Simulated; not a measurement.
## PbC (model cell, started as NiAs type): phonon inputs changed

Aim: a phonon run on PbC (model cell, started as NiAs type) at the usual settings, then tests of other inputs against it.

Calculated with an electronic-structure code; DFT PBEsol, scalar-relativistic, plane waves, PAW.

Report form: the programs' logs are mostly left out.

The structure was built from a prototype and need not be the compound's stable phase.

## 1. Set-up

Symmetry: P6_3/mmc, No. 194, hexagonal system. Conventional cell: a = 3.493 Å, b = 3.493 Å, c = 6.240 Å, α = 90.00°, β = 90.00°, γ = 120.00°. Nearest to Pb lie 6 C at 2.55 Å. Nearest to C lie 6 Pb at 2.55 Å. Farther neighbours are not listed.

## 2. Modes at Γ

The cell comes from relaxations at this level that are not shown. The zone centre comes first: it holds the modes that light can see, as far as symmetry allows. No field response is asked, since the mesh shows no gap.

Contents of input.yaml:

```yaml
crystal:
  lattice:
    - [3.4934074506, 0.0, 0.0]
    - [-1.7467037253, 3.025379598, 0.0]
    - [0.0, 0.0, 6.2396144633]
  atoms:
    - { symbol: Pb, position: [0.0, 0.0, 0.0] }
    - { symbol: Pb, position: [0.0, 0.0, 0.5] }
    - { symbol: C, position: [0.3333333333, 0.6666666667, 0.25] }
    - { symbol: C, position: [0.6666666667, 0.3333333333, 0.75] }
kpoints:
  mp_grid: { grid: [12, 12, 6] }
hamiltonian:
  xc: pbesol
scf:
  occupations: { method: methfessel_paxton, width: 0.15 }
output:
  eigenvalues: true
phonons:
  method: dfpt
```

Run with:

```bash
$ dft run input.yaml --threads 4 --pin off --max-ram 7168MiB --backend cpu --events-out ev --progress --plain --runs-dir out
```

Elapsed: 41 s, on 4 threads of Arm Neoverse V2, shared host; peak memory 1.4 GiB; 2.5 min of CPU time.

Numbers from this step:

```yaml
volume_per_atom: 16.49 Å³
gap_on_the_k_mesh: 0 eV
sum_rule_residual_before_enforcement: 2.17e-5 eV/Å²
point_group: 6/mmm
highest_optical_mode_at_the_zone_centre_no_lo_to_term: 258.0 cm⁻¹
lowest_optical_zone_centre_mode: 28.24 cm⁻¹
```

Patterns of degenerate modes are one choice out of their space. The modes at Γ (shares of kinetic energy by element, %):

```csv
mode,frequency (cm⁻¹),symmetry,Pb %,C %
1,0.0,acoustic,95,5
2,0.0,acoustic,95,5
3,0.0,acoustic,95,5
4,28.2,E2u,100,0
5,28.2,E2u,100,0
6,148.5,B2u,100,0
7,161.2,A2u,5,95
8,252.2,E1u,5,95
9,252.2,E1u,5,95
10,257.8,B1g,0,100
11,258.0,E2g,0,100
12,258.0,E2g,0,100
```

Displacements in mode 5 (28.2 cm⁻¹), the largest set to 1:
```
Pb1  0.00  1.00  0.00
Pb2  0.00 -1.00  0.00
C3   0.00  0.00  0.00
C4   0.00  0.00  0.00
```

Displacements in mode 12 (258.0 cm⁻¹), the largest set to 1:
```
Pb1  0.00  0.00  0.00
Pb2  0.00  0.00  0.00
C3   0.10 -1.00  0.00
C4  -0.10  1.00  0.00
```

Before it was imposed, the acoustic sum rule was missed by 2.2e-5 eV/Å². Small misses are needed for a sound result but don't prove that mesh and cutoff are converged. The lowest optical mode is real, 28.2 cm⁻¹.

## 3. Phonons on a q mesh

The mesh has a single point along some directions, so zone-edge points there are not solved. Linear response on a 3×3×1 q mesh gives force constants as far as a supercell of that size would.

input.yaml, as its differences from that of step 2:

```diff
@@ -20 +20,9 @@
   method: dfpt
+  qmesh: [3, 3, 1]
+  temperatures: { t_max: 1000, t_step: 50 }
+  qpath:
+    path:
+      - [[0.0, 0.0, 0.0], [0.5, 0.0, 0.0], [0.33333333, 0.33333333, 0.0], [0.0, 0.0, 0.0], [0.0, 0.0, 0.5], [0.5, 0.0, 0.5], [0.33333333, 0.33333333, 0.5], [0.0, 0.0, 0.5]]
+      - [[0.5, 0.0, 0.5], [0.5, 0.0, 0.0]]
+      - [[0.33333333, 0.33333333, 0.5], [0.33333333, 0.33333333, 0.0]]
+    npoints: 10
```

Wall time 2.5 min (4 threads); peak memory 1.8 GiB; 9.8 min of CPU time.

This step gave:

```yaml
sum_rule_residual_before_enforcement: 2.55e-5 eV/Å²
lowest_mode_on_the_q_mesh_acoustic_modes_at_gamma_apart: 19.62 cm⁻¹
highest_frequency_at_a_solved_wavevector_no_lo_to_term_at_gamma: 342.4 cm⁻¹
```

Frequencies (cm⁻¹) solved at each irreducible wavevector; negative means imaginary. Frequencies by wavevector, by row:

```csv
q in reciprocal lattice units,star,mode 1,mode 2,mode 3,mode 4,mode 10,mode 11,mode 12
0 0 0,1,0,0,0,28.2,257.8,258,258
0 0.3333 0,6,24.2,57.4,59.5,92.3,293.5,305.5,338.8
0.3333 0.3333 0,2,19.6,90,90,102.5,324.2,342.4,342.4
```

Symmetry leaves 3 wavevectors to solve. The lowest mode among them, the acoustic zeros apart, lies at q = (0.333, 0.333, 0) and is real, 19.6 cm⁻¹.

## 4. Test: finite displacements in the unit cell alone

The change under test: finite displacements in the unit cell alone. Against the base run the input also has a cap on SCF iterations.

input.yaml, the sections that differ from step 3:

```yaml
scf:
  occupations: { method: methfessel_paxton, width: 0.15 }
  max_iter: 100
phonons:
  method: fd
# crystal, kpoints, hamiltonian, output: as in step 3
```

Run time: 0.01 s. Hardware: 4 threads; peak memory 0.18 GiB.

The program refused the input before any cycle.

The program's message: “Error: invalid value for `phonons.supercell`: required by the finite-displacement method on a deck with neither qmesh nor qpoints — the diagonal repeat sets the real-space truncation of the force cons …”

The fault put into the input: finite displacements without a supercell.

## 5. Test: Fermi-Dirac smearing 0.25 eV

The change under test: Fermi-Dirac smearing 0.25 eV. Smearing changes how the states near the Fermi level or the gap screen a displacement. Against the base run the input also has a 2×2×1 q mesh.

input.yaml, the sections that differ from step 4:

```yaml
scf:
  occupations: { method: fermi_dirac, width: 0.25 }
phonons:
  method: dfpt
  qmesh: [2, 2, 1]
  temperatures: { t_max: 1000, t_step: 50 }
  qpath:
    path:
      - [[0.0, 0.0, 0.0], [0.5, 0.0, 0.0], [0.33333333, 0.33333333, 0.0], [0.0, 0.0, 0.0], [0.0, 0.0, 0.5], [0.5, 0.0, 0.5], [0.33333333, 0.33333333, 0.5], [0.0, 0.0, 0.5]]
      - [[0.5, 0.0, 0.5], [0.5, 0.0, 0.0]]
      - [[0.33333333, 0.33333333, 0.5], [0.33333333, 0.33333333, 0.0]]
    npoints: 10
# crystal, kpoints, hamiltonian, output: as in step 4
```

Wall time 60 s (4 threads); peak memory 1.2 GiB.

The run was cut off at the time limit after its SCF cycle had converged; no result of it is taken.

The program's message: “Warning: RAYON”

## 6. Test: first element's mass doubled

The change under test: first element's mass doubled. Force constants stay, and frequencies scale with the masses. Against the base run the input also has a 2×2×1 q mesh.

input.yaml, as its differences from that of step 5:

```diff
@@ -15,3 +15,3 @@
 scf:
-  occupations: { method: fermi_dirac, width: 0.25 }
+  occupations: { method: methfessel_paxton, width: 0.15 }
 output:
@@ -28 +28,2 @@
     npoints: 10
+  masses: [{ species: Pb, mass: 414.4 }]
```

Elapsed: 60 s, on 4 threads; peak memory 1.1 GiB.

The run was cut off at the time limit after its SCF cycle had converged; no result of it is taken.

The program's message: “Warning: RAYON”

## 7. What came out

* highest optical mode at the zone centre (no LO-TO term), base: 258 cm⁻¹
* lowest optical zone-centre mode, base: 28.2 cm⁻¹

**Reading.** With finite displacements in the unit cell alone the run was refused at the start: finite displacements without a supercell. With Fermi-Dirac smearing 0.25 eV the run was stopped at its time limit after 60 s, which says nothing on the setting. With first element's mass doubled the run was stopped at its time limit after 60 s, which says nothing on the setting. The q mesh is too sparse to interpolate, so only the solved wavevectors are given. With no gap, or one that is small against the smearing, the frequencies hang on the k mesh and the smearing, most of all near Kohn anomalies. Spin-orbit coupling is left out, which can matter for the heavy elements here. The starting cell was built on a prototype and not taken from a measurement, so the phase need not exist. These are harmonic frequencies at zero temperature: anharmonic shifts, linewidths and thermal expansion are left out.

[Logs are printed without paths, hosts, clocks, repeated set-up lines and the standing remarks that a program may print on its own settings, such as how far it seeks lower states.]

[Hosts, paths, dates, database ids (printed as entryN), source tags and the programs' standing remarks are cut or masked in the printed files.]
